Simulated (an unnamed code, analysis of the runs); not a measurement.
# Scatterers in a linear Al chain, part 4 of 4

Wanted: T(E), conductance and thermopower of the chain with each of a few defects.

unnamed code; DFT PBE, plane waves, PAW; relaxation of a chain's period (the session's first sound run).

So far, conductance of the junction (G₀): step 5 (the open system, 15 atoms, defect H placed at the side, top site) 0.947; step 7 (transmission, 14 atoms, defect one atom moved sideways, not relaxed) 1.33.

### Step 10. Transmission between the leads, 14 atoms, defect one Al replaced by Cu

This step: DFT PBE, plane waves, PAW; transmission of a junction in a chain (unnamed code).

The transmission is computed for this geometry in the same way.

File input.yaml:

```yaml
crystal:
  lattice:
    - [7.5, 0.0, 0.0]
    - [0.0, 7.5, 0.0]
    - [0.0, 0.0, 34.0106998914]
  atoms:
    - { symbol: Al, position: [0.5, 0.5, 0.0] }
    - { symbol: Al, position: [0.5, 0.5, 0.071012736] }
    - { symbol: Al, position: [0.5, 0.5, 0.142025472] }
    - { symbol: Al, position: [0.5, 0.5, 0.213038208] }
    - { symbol: Al, position: [0.5, 0.5, 0.2847775292] }
    - { symbol: Al, position: [0.5, 0.5, 0.3564299596] }
    - { symbol: Al, position: [0.5, 0.5, 0.4305775655] }
    - { symbol: Cu, position: [0.5, 0.5, 0.5] }
    - { symbol: Al, position: [0.5, 0.5, 0.5694224345] }
    - { symbol: Al, position: [0.5, 0.5, 0.6435700404] }
    - { symbol: Al, position: [0.5, 0.5, 0.7152224708] }
    - { symbol: Al, position: [0.5, 0.5, 0.786961792] }
    - { symbol: Al, position: [0.5, 0.5, 0.857974528] }
    - { symbol: Al, position: [0.5, 0.5, 0.928987264] }
kpoints:
  mp_grid: { grid: [1, 1, 4] }
scf:
  occupations: { method: fermi_dirac, width: 0.05 }
hamiltonian:
  xc: pbe
output:
  transmission:
    e_range: [-2, 2]
    de: 0.035
    kmesh: [1, 1]
    reduced_basis: true
    leads: [[13, 0]]
  dos: { projected: true, e_range: [-4, 3] }
  write_potential: true
  write_density: true
  volumetric_format: npy
```

Run with:

```
$ dft run input.yaml --threads 4 --pin off --max-ram 8192MiB --backend cpu --events-out ev --progress --plain --runs-dir out
```

Numbers of over 12 decimals in the logs are rounded to 6 here.

The log of the run:

```text
[...]
Crystal: 14 atoms, lattice volume = 1913.102 Å³
Basis set: ecut = 420 eV, 37441 PW (Γ)
Bands: 43, of which v1, the nominal top of the filled ones, is band 29 counted from 1 (28 counted from 0)
Symmetry: 16 space group operations
[...]
k-points: 3 of 4
[...]
SCF iter   1: F=—  HF=-13586.571199 eV  |F-HF|=—  |Δ(HF+E_count)|=         —  Δρ=3.54e-3  dr2=7.65e0  ethr=1.77e-3  ⟨swp⟩=8.0  Hψ=627  notcnv=0
[...]
SCF iter  12: F=-13586.334383 eV  HF=-13586.334383 eV  |F-HF|=2.65e-8  |Δ(HF+E_count)|=   1.74e-8  Δρ=1.14e-6  dr2=3.29e-8  ethr=1.72e-10  ⟨swp⟩=8.3  Hψ=296  notcnv=0
SCF 1 converged in 12 iterations: F = -13586.334383 eV  dr2 = 3.29e-8
[...]
transmission: 42 of 252 steps passed
transmission: 84 of 252 steps passed
[...]
transmission: 252 of 252 steps passed
[...]
SCF converged after 12 iterations
Free energy (F): -13586.334383 eV
[...]
Internal energy: -13586.155721 eV  (E = F + TS)
E sigma→0 (E₀):  -13586.245052 eV
Entropy (-TS):   -0.178662 eV (-12.762 meV/atom)
Fermi energy:    -2.418531 eV
[...]
--- Band table (eV) ---
  k-point 0: bands = [... 25 lower, -2.6425, -2.6425, -2.5375, -2.5375, -2.2780, -2.2780, -2.1244, -2.1244, ... 10 higher]
  k-point 1: bands = [... 25 lower, -2.6555, -2.6555, -2.5098, -2.5098, -2.3283, -2.3283, -2.0629, -2.0629, ... 10 higher]
  k-point 2: bands = [... 25 lower, -2.6662, -2.6662, -2.4744, -2.4744, -2.3773, -2.3773, -1.9974, -1.9974, ... 10 higher]
--- Transmission ---
  basis      : 497 plane waves across, 42 finite elements along
  points     : 1, standing for a mesh of 1 x 1
[...]
filled         : 10.3 meV under the level at which it is neutral
    channels       : 2.000000e0 a spin
[...]
junction   : crystal 0 to crystal 0, 0.51 to 32.11 Å
    transmission   : 9.109567e-1 a spin
[...]
conductance    : 1.2126e14 S/m² at 300 K (1.2099e14 on every other energy)
[...]
resistance     : 4.6167e-3 Ω µm² beyond half of each lead's own
```

Wall time 21 s (4 threads of Arm Neoverse V2, shared host); peak memory 2 GiB; 77 s of CPU time.

This step gave:

- energy at zero smearing: -13586.2451 eV
- transmission at the energy nearest the Fermi level, one spin: 0.9110
- step of the lead's Hamiltonian: 13.2 meV
- conductance of the junction: 0.8803 G₀

Table of transmission, one spin by energy, zero at the Fermi level:

```csv
energy (eV),"transmission, one spin"
-2.000,0.308
-1.790,0.890
-1.650,1.000
-1.615,0.990
-1.405,0.606
-1.195,0
-0.985,0
-0.810,0
-0.600,0
-0.390,0
-0.215,0.193
-0.005,0.911
0.205,0.754
0.415,0.746
0.590,0.858
0.800,1.08
1.010,1.87
1.185,2.01
1.395,2.08
1.605,2.12
1.815,2.15
```

Table of open channels of the lead, one spin by energy, zero at the Fermi level:

```csv
energy (eV),"open channels of the lead, one spin"
-2.000,1
-1.895,1
-1.790,1
-1.685,1
-1.615,1
-1.510,1
-1.405,1
-1.300,1
-1.195,0
-1.090,0
-0.985,0
-0.915,0
-0.810,0
-0.705,0
-0.600,0
-0.495,0
-0.390,0
-0.285,2
-0.215,2
-0.110,2
-0.005,2
0.100,2
0.205,2
0.310,2
0.415,2
0.485,2
0.590,2
0.695,2
0.800,3
0.905,3
1.010,3
1.115,3
1.185,3
1.290,3
1.395,3
1.500,3
1.605,3
1.710,3
1.815,3
1.885,3
```

Projected DOS an atom over height of the atomic layer and energy from the Fermi level. Layers: Al Al Al Al Al Al Al Cu Al Al Al Al Al Al (hydrogen named only where alone); broadened by a Gaussian of 0.15 eV, since few k-points sample the long cell.

Ten even steps from '_' (0.0 states/eV) to '@' (11.7 states/eV), each cell a mean:
```
____________..__..__________
..__..__..__..__..__..__..__
________..__..__..__..______
__..________..__..________..
..____..____..__..____..____
__....____....__....____....
..........::..__..::........
..........__________........
____________________________
____________________________
____________________________
____________________________
____________________________
______________--____________
______________@@____________
______________%%____________
______________%%____________
______________::____________
____________________________
____________________________
____________________________
____________________________
```
Columns: height of the atomic layer (Å) from 0 to 31.6; rows upwards: energy from the Fermi level (eV) from -3.98 to 1.47.

The conductance is 0.880 G₀, with 2 channels a spin open in the lead. The lead's Hamiltonian steps by 13.2 meV, which the program lets pass, though it counts in the error estimate.

### Step 11. Conductance and thermopower from T(E), 14 atoms (run 2)

This step: Landauer integrals over the computed T(E), interpolated linearly between its energies (analysis of the runs above).

Numbers from this step:

```
conductance at 300 K, interpolated from T(E) : 0.8774 G₀
thermopower at 300 K                         : -6.250 μV/K
Lorenz number over L0                        : 0.8961
```

T(E) held rigid; rough near sharp steps of T(E). The conductance at 300 K by shift of the leads' level:

shift of the leads' level (eV), log10 conductance at 300 K (G₀) and a bar from the least value:
```
    -1.65        0.0 ##########################
    -1.55        0.0 #########################
    -1.45       -0.1 ########################
    -1.40       -0.2 #######################
    -1.30       -0.7 #################
    -1.20       -2.0 
    -0.35       -1.5 #######
    -0.30       -1.1 ###########
    -0.20       -0.6 ###################
    -0.10       -0.2 ########################
     0.00       -0.1 #########################
     0.05       -0.1 #########################
     0.15       -0.1 #########################
     0.25       -0.1 ########################
     0.35       -0.1 ########################
     0.40       -0.1 ########################
     0.50       -0.1 #########################
     0.60       -0.1 #########################
     0.70        0.0 ##########################
     0.75        0.0 ##########################
     0.85        0.2 ############################
     0.95        0.2 #############################
     1.05        0.3 #############################
     1.10        0.3 ##############################
     1.20        0.3 ##############################
     1.30        0.3 ##############################
     1.40        0.3 ##############################
     1.45        0.3 ##############################
     1.55        0.3 ##############################
     1.65        0.3 ##############################
```

T(E) held rigid; rough near sharp steps of T(E). Table of thermopower at 300 K by shift of the leads' level:

shift of the leads' level (eV), thermopower at 300 K (μV/K) and a bar from the least value:
```
    -1.65          1 ###############
    -1.60          5 ################
    -1.50         17 ################
    -1.45         27 #################
    -1.35         74 ####################
    -1.30        134 #######################
    -1.25        243 ##############################
    -0.40       -253 
    -0.35       -158 ######
    -0.30       -118 ########
    -0.20        -83 ##########
    -0.15        -62 ############
    -0.05        -21 ##############
     0.00         -6 ###############
     0.05          3 ###############
     0.15          7 ################
     0.20          6 ################
     0.25          4 ################
     0.35         -2 ###############
     0.40         -3 ###############
     0.50         -6 ###############
     0.55         -6 ###############
     0.60         -7 ###############
     0.70         -9 ###############
     0.75        -16 ##############
     0.80        -26 ##############
     0.90        -14 ##############
     0.95         -9 ###############
     1.05         -4 ###############
     1.10         -3 ###############
     1.15         -2 ###############
     1.25         -1 ###############
     1.30         -1 ###############
     1.35         -1 ###############
     1.45         -1 ###############
     1.50         -1 ###############
     1.60          0 ###############
     1.65          0 ###############
```

The two levels move by half the bias each and T(E) is held rigid. Current from the zero-bias T(E) against bias:

```csv
bias (V),current from the zero-bias T(E) (μA)
0.000,0
0.100,6.71
0.200,12.9
0.300,18.2
0.400,22.7
0.500,26.4
0.600,29.6
0.700,32.6
0.800,35.5
0.900,38.5
1.000,41.5
1.100,44.6
1.200,47.9
1.300,51.4
1.400,55.0
1.500,58.8
1.600,63.0
1.700,68.1
1.800,74.0
1.900,80.6
2.000,87.6
```

The thermopower is -6.25 μV/K. The Lorenz ratio is 0.90, where the Wiedemann-Franz law gives 1. Moving the level by up to 0.1 eV either way gives -40 to 6.8 μV/K.

### Step 12. A repeat with changed settings: hamiltonian.dispersion = "d3bjatm"

This step: DFT PBE, plane waves, PAW; transmission of a junction in a chain; changed: hamiltonian.dispersion = "d3bjatm" (unnamed code).

System of this step: linear Al chain, H placed at the side, top site. The cell holds 15 atoms: 14 Al and 1 H. Its edges and angles: a = 7.500 Å, b = 7.500 Å, c = 33.813 Å, α = 90.0°, β = 90.0°, γ = 90.0°. Regions: held atoms, 7 atoms (7 Al); free atoms, 8 atoms (7 Al and 1 H). Vacuum lies along a. The structure's axis is c.

The atoms of the transmission run (H placed at the side, top site) are kept and the input is varied, to see whether the result depends on it. The ELF is not written this time.

input.yaml, the sections that differ from step 10:

```yaml
crystal:
  lattice:
    - [7.5, 0.0, 0.0]
    - [0.0, 7.5, 0.0]
    - [0.0, 0.0, 33.8126998914]
  atoms:
    - { symbol: Al, position: [0.5, 0.5, 0.0] }
    - { symbol: Al, position: [0.5, 0.5, 0.071428571] }
    - { symbol: Al, position: [0.5, 0.5, 0.142857143] }
    - { symbol: Al, position: [0.5, 0.5, 0.214285714] }
    - { symbol: Al, position: [0.5, 0.3921367358, 0.2854060945] }
    - { symbol: Al, position: [0.5, 0.5269226765, 0.3538576261] }
    - { symbol: Al, position: [0.5, 0.4638122602, 0.4285118077] }
    - { symbol: Al, position: [0.5, 0.5836338937, 0.5] }
    - { symbol: Al, position: [0.5, 0.4638122602, 0.5714881923] }
    - { symbol: Al, position: [0.5, 0.5269226765, 0.6461423739] }
    - { symbol: Al, position: [0.5, 0.3921367358, 0.7145939055] }
    - { symbol: Al, position: [0.5, 0.5, 0.785714286] }
    - { symbol: Al, position: [0.5, 0.5, 0.857142857] }
    - { symbol: Al, position: [0.5, 0.5, 0.928571429] }
    - { symbol: H, position: [0.5, 0.7990201245, 0.5] }
hamiltonian:
  xc: pbe
  dispersion: d3bjatm
# kpoints, scf, output: as in step 10
```

The log of the run:

```text
[...]
Crystal: 15 atoms, lattice volume = 1901.964 Å³
Basis set: ecut = 420 eV, 37217 PW (Γ)
Bands: 37, of which v1, the nominal top of the filled ones, is band 22 counted from 1 (21 counted from 0)
Symmetry: 4 space group operations
[...]
k-points: 3 of 4
[...]
SCF iter   1: F=—  HF=-7515.359505 eV  |F-HF|=—  |Δ(HF+E_count)|=         —  Δρ=2.90e-3  dr2=2.27e0  ethr=1.77e-3  ⟨swp⟩=15.7  Hψ=750  notcnv=0
[...]
SCF iter  11: F=-7515.275839 eV  HF=-7515.275839 eV  |F-HF|=4.55e-9  |Δ(HF+E_count)|=   4.88e-9  Δρ=3.41e-7  dr2=7.93e-9  ethr=2.33e-10  ⟨swp⟩=12.7  Hψ=268  notcnv=0
SCF 1 converged in 11 iterations: F = -7515.275839 eV  dr2 = 7.93e-9
[...]
transmission: 42 of 252 steps passed
transmission: 84 of 252 steps passed
[...]
transmission: 252 of 252 steps passed
[...]
SCF converged after 11 iterations
Free energy (F): -7515.275839 eV
[...]
Internal energy: -7515.103904 eV  (E = F + TS)
E sigma→0 (E₀):  -7515.189872 eV
Entropy (-TS):   -0.171935 eV (-11.462 meV/atom)
Fermi energy:    -2.444866 eV
[...]
--- Band table (eV) ---
  k-point 0: bands = [... 18 lower, -2.6786, -2.6195, -2.6059, -2.4305, -2.2635, -2.2465, -2.1564, -1.8917, ... 11 higher]
  k-point 1: bands = [... 18 lower, -2.6681, -2.6592, -2.5477, -2.4340, -2.3668, -2.1692, -2.1287, -1.8807, ... 11 higher]
  k-point 2: bands = [... 18 lower, -2.6776, -2.6580, -2.4804, -2.4496, -2.4372, -2.1815, -2.0135, -1.9532, ... 11 higher]
--- Transmission ---
  basis      : 497 plane waves across, 42 finite elements along
  points     : 1, standing for a mesh of 1 x 1
[...]
filled         : 9.5 meV under the level at which it is neutral
    channels       : 2.000000e0 a spin
[...]
junction   : crystal 0 to crystal 0, 0.51 to 31.91 Å
    transmission   : 9.362929e-1 a spin
[...]
conductance    : 1.3049e14 S/m² at 300 K (1.3062e14 on every other energy)
[...]
resistance     : 4.0333e-3 Ω µm² beyond half of each lead's own
```

Run time: 19 s. Hardware: 4 threads; peak memory 1.4 GiB.

This step gave:

```yaml
energy_at_zero_smearing: -7515.1899 eV
transmission_at_the_energy_nearest_the_fermi_level_one_spin: 0.9363
step_of_the_lead_s_hamiltonian: 29.9 meV
conductance_of_the_junction: 0.9473 G₀
```

The transmission, one spin by energy, zero at the Fermi level:

```csv
energy (eV),"transmission, one spin"
-2.00,0.259
-1.90,0.301
-1.79,0.363
-1.69,0.459
-1.58,0.613
-1.48,0.845
-1.37,0.989
-1.23,0
-1.12,0
-1.02,0
-0.92,0
-0.81,0
-0.70,0
-0.60,0
-0.49,0
-0.39,0
-0.28,0.0824
-0.18,0.918
-0.07,0.950
-0.01,0.936
0.07,0.974
0.17,0.999
0.28,0.951
0.38,0.923
0.48,0.937
0.59,0.961
0.69,0.991
0.80,1.04
0.91,1.08
1.01,1.12
1.11,1.17
1.22,1.26
1.36,1.49
1.47,1.72
1.57,1.90
1.68,2.00
1.78,2.08
1.89,2.23
1.99,2.45
```

Table of open channels of the lead, one spin by energy, zero at the Fermi level:

energy (eV), open channels of the lead, one spin and a bar:
```
    -2.00       1.00 ##########
    -1.90       1.00 ##########
    -1.79       1.00 ##########
    -1.69       1.00 ##########
    -1.58       1.00 ##########
    -1.48       1.00 ##########
    -1.37       1.00 ##########
    -1.23       0.00 
    -1.12       0.00 
    -1.02       0.00 
    -0.92       0.00 
    -0.81       0.00 
    -0.70       0.00 
    -0.60       0.00 
    -0.49       0.00 
    -0.39       0.00 
    -0.28       2.00 ####################
    -0.18       2.00 ####################
    -0.07       2.00 ####################
    -0.01       2.00 ####################
     0.07       2.00 ####################
     0.17       2.00 ####################
     0.28       2.00 ####################
     0.38       2.00 ####################
     0.48       2.00 ####################
     0.59       2.00 ####################
     0.69       2.00 ####################
     0.80       3.00 ##############################
     0.91       3.00 ##############################
     1.01       3.00 ##############################
     1.11       3.00 ##############################
     1.22       3.00 ##############################
     1.36       3.00 ##############################
     1.47       3.00 ##############################
     1.57       3.00 ##############################
     1.68       3.00 ##############################
     1.78       3.00 ##############################
     1.89       3.00 ##############################
     1.99       3.00 ##############################
```

It took 19 s against 19 s for the run it varies, and the conductance is 0.947 G₀ against 0.947 G₀.

The transmission at the energy nearest the Fermi level, one spin, channels at the energy nearest the Fermi level, one spin, step of the lead's Hamiltonian and conductance of the junction stay within 0.2 % plus 0.001 of the run it varies.

### Step 13. Summary of results

| Item | Value |
| --- | --- |
| conductance of the perfect wire | 2.00 G₀ |
| conductance, H placed at the side, top site | 0.947 G₀ |
| thermopower, H placed at the side, top site | -1.51 μV/K |
| conductance, one atom moved sideways, not relaxed | 1.33 G₀ |
| thermopower, one atom moved sideways, not relaxed | -1.16 μV/K |
| conductance, one Al replaced by Cu | 0.880 G₀ |
| thermopower, one Al replaced by Cu | -6.25 μV/K |

What this shows: The lowest conductance comes with one Al replaced by Cu (0.880 G₀) and the highest with one atom moved sideways, not relaxed (1.33 G₀). With H placed at the side, top site, 47 % of the conductance of that run's own lead (2.00 G₀) is left. With one atom moved sideways, not relaxed, 67 % of the conductance of that run's own lead (2.00 G₀) is left. With one Al replaced by Cu, 44 % of the conductance of that run's own lead (2.00 G₀) is left. Transport is coherent and elastic here: the atoms are frozen, so scattering by vibrations plays no part. With H placed at the side, top site several atoms of the wire itself moved far in the relaxation, so the changed stretch between the held leads may scatter as well as the defect. Adsorbates are named by the site where they were placed; the distances after each relaxation show where they ended. The free region is short: held atoms still bear up to 0.6 eV/Å after a relaxation. In 2 runs the program finds the step of the lead's Hamiltonian too large, so longer leads may change the transmission. A cell with an odd number of electrons ran without spin; a level of the scatterer near the Fermi level could split if spin were allowed. The program marked the mesh across the current as unconverged (a run): one point across may be too few, as where atoms come near their images or a face has no vacuum. The lead's cell of one atom keeps the chain straight and evenly spaced; a zigzag or dimerised form may lie lower.

[Logs are printed without paths, hosts, clocks, repeated set-up lines and the standing remarks that a program may print on its own settings, such as how far it seeks lower states.]

[Hosts, paths, dates, database ids (printed as entryN), source tags and the programs' standing remarks are cut or masked in the printed files.]
